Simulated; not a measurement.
## TiSe2 monolayer (2H): modes against biaxial strain in the plane of the sheet

Aim: how do the optical modes of TiSe2 monolayer (2H) shift and split under this strain?

Method: DFT PBE, scalar-relativistic, plane waves, PAW; PAW set soft_1.

### 1. Starting point

The cell holds 3 atoms: 1 Ti and 2 Se. Its edges and angles: a = 3.500 Å, b = 3.500 Å, c = 30.460 Å, α = 90.0°, β = 90.0°, γ = 120.0°. Vacuum lies along c. The height across the vacuum is the one that the program set for its solve, not the one typed.

Coordinates:

```cif
data_structure
_symmetry_space_group_name_H-M 'P 1'
_symmetry_Int_Tables_number 1
_cell_length_a 3.5000
_cell_length_b 3.5000
_cell_length_c 30.4600
_cell_angle_alpha 90.000
_cell_angle_beta 90.000
_cell_angle_gamma 120.000
_cell_volume 323.14
loop_
_atom_site_label
_atom_site_type_symbol
_atom_site_fract_x
_atom_site_fract_y
_atom_site_fract_z
_atom_site_occupancy
Ti1 Ti 0.33333 0.66667 0.32830 1
Se2 Se 0.66667 0.33333 0.38296 1
Se3 Se 0.66667 0.33333 0.27364 1
```

### 2. A rough relaxation first

The start is far from rest, so a relaxation with loose tolerances brings it close first. The program lengthens the typed cell of 20.0 Å along the normal to 30.5 Å, as its cut-off of the electrostatics needs, and moves no atom.

Contents of input.yaml:

```yaml
crystal:
  lattice:
    - [3.5, 0.0, 0.0]
    - [-1.75, 3.03109, 0.0]
    - [0.0, 0.0, 20.0]
  atoms:
    - { symbol: Ti, position: [0.333333, 0.666667, 0.5] }
    - { symbol: Se, position: [0.666667, 0.333333, 0.58325] }
    - { symbol: Se, position: [0.666667, 0.333333, 0.41675] }
  periodic: [true, true, false]
kpoints:
  mp_grid: { grid: [6, 6, 1] }
hamiltonian:
  xc: pbe
  pseudopotentials: { kind: paw, paw: { folder: soft_1 } }
scf:
  occupations: { method: gaussian, width: 0.1 }
output:
  forces: true
  stress: true
  eigenvalues: true
relax:
  adjacent_minimum: "off"
  f_tol: 0.05
  max_steps: 80
  cell: { stress_2d_tol: 0.02 }
```

On the command line:

```
$ dft run input.yaml --threads 4 --pin off --max-ram 16384MiB --backend cpu --events-out ev --progress --plain --runs-dir out
```

Numbers of over 12 decimals in the logs are rounded to 6 here.

Output:

```text
[...]
F+E_penalty+E_count = -13440.84877203 eV   max|allowed force component| = 1.495e-4 eV/Å   (the final SCF, on the basis selected at the relaxed cell)
  cell:  # Å, volume = 322.7750 Å³
    - [3.497999, 0, 0.0]
    - [-1.749000, 3.029356, 0.0]
    - [0.0, 0.0, 30.46]
  atoms:
    - { symbol: Ti, position: [0.333333, 0.666667, 0.328299] }
    - { symbol: Se, position: [0.666667, 0.333333, 0.381362] }
    - { symbol: Se, position: [0.666667, 0.333333, 0.275237] }
[key lines of the parts left out:]
SCF converged after 7 iterations
Free energy (F): -13440.848772 eV
Fermi energy:    -5.871961 eV
P = ½ c Tr σ = -0.0049 N/m
```

The job ended after 13 s (4 threads of Arm Neoverse V1, shared host; peak memory 0.61 GiB).

The steps of the relaxation:

```
step  energy less that of the first step (eV)  largest force component (eV/Å)  volume (Å³)
   1                                   0.0000                          0.6079       323.14
   2                                   0.0898                          1.2893       330.25
   3                                  -0.0299                          0.0703       323.99
   4                                  -0.0305                          0.0031       323.22
   5                                  -0.0305                          0.0002       322.78
  6*                                  -0.0305                          0.0001       322.78
```

Relaxation steps marked * repeat the geometry before them on a plane-wave basis chosen anew for their cell, so energy and pressure can jump there. Relaxation step 2 was tried and not accepted.

Forces are held to the 12 operations that the run works with; a distortion that breaks them can't arise in this run.

```
cell as run  before  after  change
      a (Å)   3.500  3.498  -0.1 %
      b (Å)   3.500  3.498  -0.1 %
```

The atoms that moved most (Å, along periodic axes as changes of fractional coordinates times the final cell, across vacuum about the mean position):

```
atom     dx     dy      dz  length
 Se3  0.000  0.000   0.049   0.049
 Se2  0.000  0.000  -0.049   0.049
```

Final coordinates:

```xyz
3
Lattice="3.4980 0.0000 0.0000 -1.7490 3.0294 0.0000 0.0000 0.0000 30.4600" Properties=species:S:1:pos:R:3
Ti    0.0000    2.0196   10.0000
Se    1.7490    1.0098   11.6163
Se    1.7490    1.0098    8.3837
```

A gap read on the k-mesh alone can miss the band edges.

Numbers from this step:

```
gap on the k-mesh : 0.6381 eV
area per atom     : 3.532 Å²
```

The relaxation ends with a largest force component of 1.5e-4 eV/Å.

### 3. Relaxation

Harmonic phonons are second derivatives at a point where the forces vanish, and they are wanted at zero stress, so atoms and cell are relaxed first.

Contents of input.yaml:

```yaml
crystal:
  lattice:
    - [3.49799905, 0.0, 0.0]
    - [-1.748999525, 3.0293560397, 0.0]
    - [0.0, 0.0, 30.46]
  atoms:
    - { symbol: Ti, position: [0.3333333333, 0.6666666667, 0.3282994091] }
    - { symbol: Se, position: [0.6666666667, 0.3333333333, 0.3813617492] }
    - { symbol: Se, position: [0.6666666667, 0.3333333333, 0.2752370689] }
  periodic: [true, true, false]
kpoints:
  mp_grid: { grid: [9, 9, 1] }
hamiltonian:
  xc: pbe
  pseudopotentials: { kind: paw, paw: { folder: soft_1 } }
scf:
  occupations: { method: gaussian, width: 0.02 }
output:
  forces: true
  stress: true
  eigenvalues: true
  write_density: true
  write_potential: true
  elf: true
  volumetric_format: npy
relax:
  adjacent_minimum: "off"
  f_tol: 0.005
  max_steps: 80
  cell: { stress_2d_tol: 0.02 }
```

Output:

```text
[...]
Crystal: 3 atoms, lattice volume = 322.775 Å³
Basis set: ecut = 420 eV, 6251 PW (Γ), exchange–correlation on 48×48×432 points (8 copies of the dense FFT grid, shifted against one another)
Bands: 27, of which v1, the nominal top of the filled ones, is band 22 counted from 1 (21 counted from 0)
Symmetry: 12 space group operations
[...]
k-points: 12 of 81 (time reversal used)
[...]
SCF iter   1: F=—  HF=-13441.308929 eV  |F-HF|=—  |Δ(HF+E_count)|=         —  Δρ=2.28e-2  dr2=2.02e0  ethr=3.10e-3  ⟨swp⟩=13.1  Hψ=1952  notcnv=0
[...]
SCF iter  10: F=-13440.854094 eV  HF=-13440.854094 eV  |F-HF|=5.55e-10  |Δ(HF+E_count)|=   3.19e-8  Δρ=1.96e-7  dr2=1.29e-10  ethr=1.21e-11  ⟨swp⟩=8.1  Hψ=1982  notcnv=0
SCF 1 converged in 10 iterations: F = -13440.854094 eV  dr2 = 1.29e-10
[...]
relax step   1: F+E_penalty+E_count = -13440.85409435 eV  Δ(F+E_penalty+E_count) = +0.000e0 eV  max|allowed force component| = 1.633e-2 eV/Å  Δτ_max = 0.0000 Å  P = -0.107 N/m  Ω = 322.775 Å³  fix = [c, alpha, beta]  reactions: c +0.000 N/m  (10 SCF iters, dr2 threshold 1.00e-7 eV, accepted)
Crystal: 3 atoms, lattice volume = 321.653 Å³
[...]
SCF iter   6: F=-13440.854078 eV  HF=-13440.854078 eV  |F-HF|=3.49e-8  |Δ(HF+E_count)|=   1.25e-7  Δρ=1.23e-6  dr2=8.25e-9  ethr=3.79e-11  ⟨swp⟩=12.4  Hψ=3020  notcnv=0
SCF 2 converged in 6 iterations: F = -13440.854078 eV  dr2 = 8.25e-9
[...]
relax step   2: F+E_penalty+E_count = -13440.85407793 eV  Δ(F+E_penalty+E_count) = +1.642e-5 eV  max|allowed force component| = 4.569e-2 eV/Å  Δτ_max = 0.0063 Å  P = -0.013 N/m  Ω = 321.653 Å³  energy of the carried Pulay correction = +2.976e-5 eV  fix = [c, alpha, beta]  (6 SCF iters, dr2 threshold 1.67e-8 eV, rejected (line search))
Crystal: 3 atoms, lattice volume = 322.228 Å³
[...]
SCF iter  10: F=-13440.854224 eV  HF=-13440.854224 eV  |F-HF|=2.91e-11  |Δ(HF+E_count)|=  1.82e-12  Δρ=6.90e-9  dr2=1.58e-13  ethr=1.00e-12  ⟨swp⟩=9.7  Hψ=1731  notcnv=0
SCF 3 converged in 10 iterations: F = -13440.854224 eV  dr2 = 1.58e-13
relax step   3: F+E_penalty+E_count = -13440.85422383 eV  Δ(F+E_penalty+E_count) = -1.295e-4 eV  max|allowed force component| = 4.302e-3 eV/Å  Δτ_max = 0.0023 Å  P = -0.049 N/m  Ω = 322.228 Å³  energy of the carried Pulay correction = +1.451e-5 eV  fix = [c, alpha, beta]  reactions: c +0.000 N/m  (10 SCF iters, accepted)
[...]
relax step   4: F+E_penalty+E_count = -13440.85424344 eV  Δ(F+E_penalty+E_count) = -1.961e-5 eV  max|allowed force component| = 5.085e-4 eV/Å  Δτ_max = 0.0001 Å  P = -0.006 N/m  Ω = 321.994 Å³  energy of the carried Pulay correction = +2.070e-5 eV  fix = [c, alpha, beta]  reactions: c +0.000 N/m  (6 SCF iters, dr2 threshold 3.40e-9 eV, accepted)
[...]
SCF iter   9: F=-13440.854216 eV  HF=-13440.854216 eV  |F-HF|=1.82e-11  |Δ(HF+E_count)|=  2.18e-11  Δρ=8.50e-9  dr2=5.95e-13  ethr=1.00e-12  ⟨swp⟩=6.0  Hψ=1277  notcnv=0
SCF 5 converged in 9 iterations: F = -13440.854216 eV  dr2 = 5.95e-13
relax step   5: F+E_penalty+E_count = -13440.85421609 eV  Δ(F+E_penalty+E_count) = +2.735e-5 eV  max|allowed force component| = 5.243e-4 eV/Å  Δτ_max = 0.0000 Å  P = -0.006 N/m  Ω = 321.994 Å³  fix = [c, alpha, beta]  reactions: c +0.000 N/m  stress off target by 6.09e-3 N/m on what of the cell is left free  SCF on the basis re-selected at this cell (its energy is not comparable with the rows above)  (9 SCF iters)
[...]
SCF converged after 9 iterations
Free energy (F): -13440.854216 eV
[...]
Internal energy: -13440.854216 eV  (E = F + TS)
E sigma→0 (E₀):  -13440.854216 eV
Fermi energy:    -5.867377 eV
[...]
--- Forces (eV/Å), atoms counted from 1 ---
  atom   1  Ti     0.00000000    -0.00000000    -0.00000000
  atom   2  Se     0.00000000     0.00000000     0.00052428
  atom   3  Se     0.00000000    -0.00000000    -0.00052428
  max |Σ_I F_I| component: 1.33e-16 eV/Å
--- 2D stress c σ (N/m, compression-positive) ---
       -0.006092       0.000000       0.000000
       -0.000000      -0.006092      -0.000000
        0.000000       0.000000       0.000000
  P = ½ c Tr σ = -0.0061 N/m
--- Band table (eV; the first three rows and the last of 12) ---
  k-point 0: bands = [... 18 lower, -7.0352, -6.7379, -6.1730, -6.1730, -4.6846, -3.0489, -3.0489, -2.8629, ... 1 higher]
  k-point 1: bands = [... 18 lower, -6.9971, -6.9656, -6.3841, -6.2254, -4.7950, -3.3306, -3.2214, -3.0465, ... 1 higher]
  k-point 2: bands = [... 18 lower, -7.7525, -6.8259, -6.7922, -6.4356, -5.1665, -3.4983, -3.4229, -3.3424, ... 1 higher]
  k-point 11: bands = [... 18 lower, -9.1618, -8.5519, -8.1665, -6.7011, -4.9464, -4.0732, -3.1102, -2.9152, ... 1 higher]
--- Relaxed structure (4 steps of the walk, 3 accepted, 1 SCFs on fresh bases) ---
[...]
cell:  # Å, volume = 321.9942 Å³
    - [3.493765, 0.0, 0.0]
    - [-1.746883, 3.025689, 0.0]
    - [0.0, 0.0, 30.46]
  atoms:
    - { symbol: Ti, position: [0.333333, 0.666667, 0.328299] }
    - { symbol: Se, position: [0.666667, 0.333333, 0.381435] }
    - { symbol: Se, position: [0.666667, 0.333333, 0.275163] }
```

The job ended after 20 s (4 threads; peak memory 0.63 GiB).

Relaxation path:

```
step  energy less that of the first step (eV)  largest force component (eV/Å)  volume (Å³)
   1                                   0.0000                          0.0163       322.78
   2                                   0.0000                          0.0457       321.65
   3                                  -0.0001                          0.0043       322.23
   4                                  -0.0001                          0.0005       321.99
  5*                                  -0.0001                          0.0005       321.99
```

Relaxation steps marked * repeat the geometry before them on a plane-wave basis chosen anew for their cell, so energy and pressure can jump there. Relaxation step 2 was tried and not accepted.

The run keeps the 12 symmetry operations that it works with, so distortions that break them were not tested.

```
cell as run  before  after  change
      a (Å)   3.498  3.494  -0.1 %
      b (Å)   3.498  3.494  -0.1 %
```

Final coordinates:

```cif
data_structure
_symmetry_space_group_name_H-M 'P 1'
_symmetry_Int_Tables_number 1
_cell_length_a 3.4938
_cell_length_b 3.4938
_cell_length_c 30.4600
_cell_angle_alpha 90.000
_cell_angle_beta 90.000
_cell_angle_gamma 120.000
_cell_volume 321.99
loop_
_atom_site_label
_atom_site_type_symbol
_atom_site_fract_x
_atom_site_fract_y
_atom_site_fract_z
_atom_site_occupancy
Ti1 Ti 0.33333 0.66667 0.32830 1
Se2 Se 0.66667 0.33333 0.38144 1
Se3 Se 0.66667 0.33333 0.27516 1
```

Numbers from this step:

| Property | Result |
| --- | --- |
| gap on the k-mesh | 0.6119 eV |
| area per atom | 3.524 Å² |

Valence density in the ac plane at fractional y = 0.333, with atoms of Se within 0.2 Å of it. It is the smooth field of the valence electrons, not physical close to the nuclei.

Ten steps, logarithmic in the rise over the least value, from '_' (0 e/Å³) to '@' (23 e/Å³), each cell a mean:
```
____________________________
____________________________
____________________________
____________________________
____________________________
____________________________
____________________________
____________________________
____________________________
____________________________
____________________________
____________________________
____________________________
__________________..________
..______....::++%%@@@@**--::
............::--==++++--::::
............::::--==--::::..
..______..::::++%%@@@@**--::
________________........____
____________________________
____________________________
____________________________
____________________________
____________________________
```
Columns run along a (3.5 Å), rows up along c (30.5 Å). Atoms in or near the plane, at fractional coordinates: Se at (0.67, 0.38), Se at (0.67, 0.28).

ELF in the ac plane at fractional y = 0.333, with atoms of Se within 0.2 Å of it. It is the smooth field of the valence electrons, not physical close to the nuclei.

Ten even steps from '0' (0.00) to '9' (0.78), each cell a mean:
```
00000000000000
00000000000000
00000000000000
00000000000000
00000000000000
00000000000000
00000000000000
00000000000000
00000000000000
00000000000000
00000000000000
00000000000000
00000000111100
20001468999875
73126999756899
42113577666776
32113567666666
74126998655899
20002478999986
00000001111100
00000000000000
00000000000000
00000000000000
00000000000000
```
Columns run along a (3.5 Å), rows up along c (30.5 Å). Atoms in or near the plane, at fractional coordinates: Se at (0.67, 0.38), Se at (0.67, 0.28).

Electrostatic potential energy in the ac plane at fractional y = 0.333, with atoms of Se within 0.2 Å of it. With pseudopotentials it is smooth inside the atoms' cores, unlike the true potential.

Ten even steps from '0' (-18 eV) to '9' (0 eV), each cell a mean:
```
99999999999999
99999999999999
99999999999999
99999999999999
99999999999999
99999999999999
99999999999999
99999999999999
99999999999999
99999999999999
99999999999999
99999999999999
99999999999999
99999999888899
78887510455203
55555543333335
54445553333345
78887510465102
99999998877889
99999999999999
99999999999999
99999999999999
99999999999999
99999999999999
```
Columns run along a (3.5 Å; values clipped at the 3rd and 97th percentile), rows up along c (30.5 Å). Atoms in or near the plane, at fractional coordinates: Se at (0.67, 0.38), Se at (0.67, 0.28).

### 4. Tight relaxation

Phonons need small forces and stress, so the relaxation is finished with tight tolerances on 9×9×1 k points.

input.yaml, the sections that differ from step 3:

```yaml
crystal:
  lattice:
    - [3.4937652913, 0.0, 0.0]
    - [-1.7468826457, 3.0256894971, 0.0]
    - [0.0, 0.0, 30.46]
  atoms:
    - { symbol: Ti, position: [0.3333333333, 0.6666666667, 0.3282994091] }
    - { symbol: Se, position: [0.6666666667, 0.3333333333, 0.381435443] }
    - { symbol: Se, position: [0.6666666667, 0.3333333333, 0.2751633751] }
  periodic: [true, true, false]
scf:
  occupations: { method: fixed }
relax:
  adjacent_minimum: "off"
  f_tol: 0.001
  max_steps: 60
  cell: { stress_2d_tol: 0.002 }
# kpoints, hamiltonian, output: as in step 3
```

Output:

```text
[...]
Crystal: 3 atoms, lattice volume = 321.994 Å³
Basis set: ecut = 420 eV, 6251 PW (Γ), exchange–correlation on 48×48×432 points (8 copies of the dense FFT grid, shifted against one another)
Bands: 27, of which v1, the nominal top of the filled ones, is band 22 counted from 1 (21 counted from 0)
Symmetry: 12 space group operations
[...]
k-points: 12 of 81 (time reversal used)
[...]
--- Relaxed structure (3 steps of the walk, 3 accepted, 1 SCFs on fresh bases) ---
[...]
cell:  # Å, volume = 321.9577 Å³
    - [3.493568, 2.886595349564893e-11, 0.0]
    - [-1.746784, 3.025518, 0.0]
    - [0.0, 0.0, 30.46]
  atoms:
    - { symbol: Ti, position: [0.333333, 0.666667, 0.328299] }
    - { symbol: Se, position: [0.666667, 0.333333, 0.381439] }
    - { symbol: Se, position: [0.666667, 0.333333, 0.275160] }
[key lines of the parts left out:]
SCF converged after 10 iterations
Free energy (F): -13440.854217 eV
Fermi energy:    -6.172231 eV
P = ½ c Tr σ = -0.0015 N/m
```

The job ended after 16 s (4 threads; peak memory 0.63 GiB; 60 s of CPU time).

Little changed from the start: no atom moved by 0.005 Å and no cell edge by 0.1 %.

Numbers from this step:

```
gap on the k-mesh : 0.6113 eV
area per atom     : 3.523 Å²
```

ELF in the ac plane at fractional y = 0.333, with atoms of Se within 0.2 Å of it. It is the smooth field of the valence electrons, not physical close to the nuclei.

Ten even steps from '_' (0.00) to '@' (0.78), each cell a mean:
```
____________________________
____________________________
____________________________
____________________________
____________________________
____________________________
____________________________
____________________________
____________________________
____________________________
____________________________
____________________________
________________........____
::______..==**%%@@@@@@%%##++
##--..::**@@@@@@##++**%%@@@@
==::....--++####******####**
--::....--++**##************
##==..::**@@@@%%**++++%%@@@@
::______::==##%%@@@@@@@@%%**
______________..........____
____________________________
____________________________
____________________________
____________________________
```
Columns run along a (3.5 Å), rows up along c (30.5 Å). Atoms in or near the plane, at fractional coordinates: Se at (0.67, 0.38), Se at (0.67, 0.28).

Electrostatic potential energy in the ac plane at fractional y = 0.333, with atoms of Se within 0.2 Å of it. With pseudopotentials it is smooth inside the atoms' cores, unlike the true potential.

Values in eV, 24 rows by 14 columns, each cell a mean:
```
  0   0   0   0   0   0   0   0   0   0   0   0   0   0
  0   0   0   0   0   0   0   0   0   0   0   0   0   0
  0   0   0   0   0   0   0   0   0   0   0   0   0   0
  0   0   0   0   0   0   0   0   0   0   0   0   0   0
  0   0   0   0   0   0   0   0   0   0   0   0   0   0
  0   0   0   0   0   0   0   0   0   0   0   0   0   0
  0   0   0   0   0   0   0   0   0   0   0   0   0   0
  0   0   0   0   0   0   0   0   0   0   0   0   0   0
  0   0   0   0   0   0   0   0   0   0   0   0   0   0
  0   0   0   0   0   0   0   0   0   0   0   0   0   0
  0   0   0   0   0   0   0   0   0   0   0   0   0   0
  0   0   0   0   0   0   0   0   0   0   0   0   0   0
  0   0   0   0   0   0   0   0   0   0   0   0   0   0
 -1   0   0   0   0  -1  -1  -2  -2  -3  -2  -2  -1  -1
 -5  -3  -2  -2  -4  -8 -15 -16 -10  -7  -8 -14 -17 -12
 -7  -8  -9  -8  -8  -8 -10 -12 -12 -11 -11 -12 -11  -8
 -8  -9 -10 -10  -8  -8  -9 -11 -11 -11 -11 -11 -10  -8
 -5  -3  -2  -2  -4  -9 -16 -17 -10  -7  -8 -14 -18 -13
 -1   0   0   0  -1  -1  -2  -3  -3  -4  -4  -3  -2  -1
  0   0   0   0   0   0   0   0   0   0   0   0   0   0
  0   0   0   0   0   0   0   0   0   0   0   0   0   0
  0   0   0   0   0   0   0   0   0   0   0   0   0   0
  0   0   0   0   0   0   0   0   0   0   0   0   0   0
  0   0   0   0   0   0   0   0   0   0   0   0   0   0
```
Columns run along a (3.5 Å; values clipped at the 3rd and 97th percentile), rows up along c (30.5 Å). Atoms in or near the plane, at fractional coordinates: Se at (0.67, 0.38), Se at (0.67, 0.28).

Valence density in the ac plane at fractional y = 0.333, with atoms of Se within 0.2 Å of it. It is the smooth field of the valence electrons, not physical close to the nuclei.

Ten steps, logarithmic in the rise over the least value, from '0' (0 e/Å³) to '9' (23 e/Å³), each cell a mean:
```
00000000000000
00000000000000
00000000000000
00000000000000
00000000000000
00000000000000
00000000000000
00000000000000
00000000000000
00000000000000
00000000000000
00000000000000
00000000000000
00000000010000
10001125899632
11111123455322
11111122343221
10001225899632
00000000111100
00000000000000
00000000000000
00000000000000
00000000000000
00000000000000
```
Columns run along a (3.5 Å), rows up along c (30.5 Å). Atoms in or near the plane, at fractional coordinates: Se at (0.67, 0.38), Se at (0.67, 0.28).

The largest force component left is 0.34 meV/Å, within the tolerances set.

(Part 1 of 2 ends here.)

[Logs are printed without paths, hosts, clocks, repeated set-up lines and the standing remarks that a program may print on its own settings, such as how far it seeks lower states.]

[Hosts, paths, dates, database ids (printed as entryN), source tags and the programs' standing remarks are cut or masked in the printed files.]
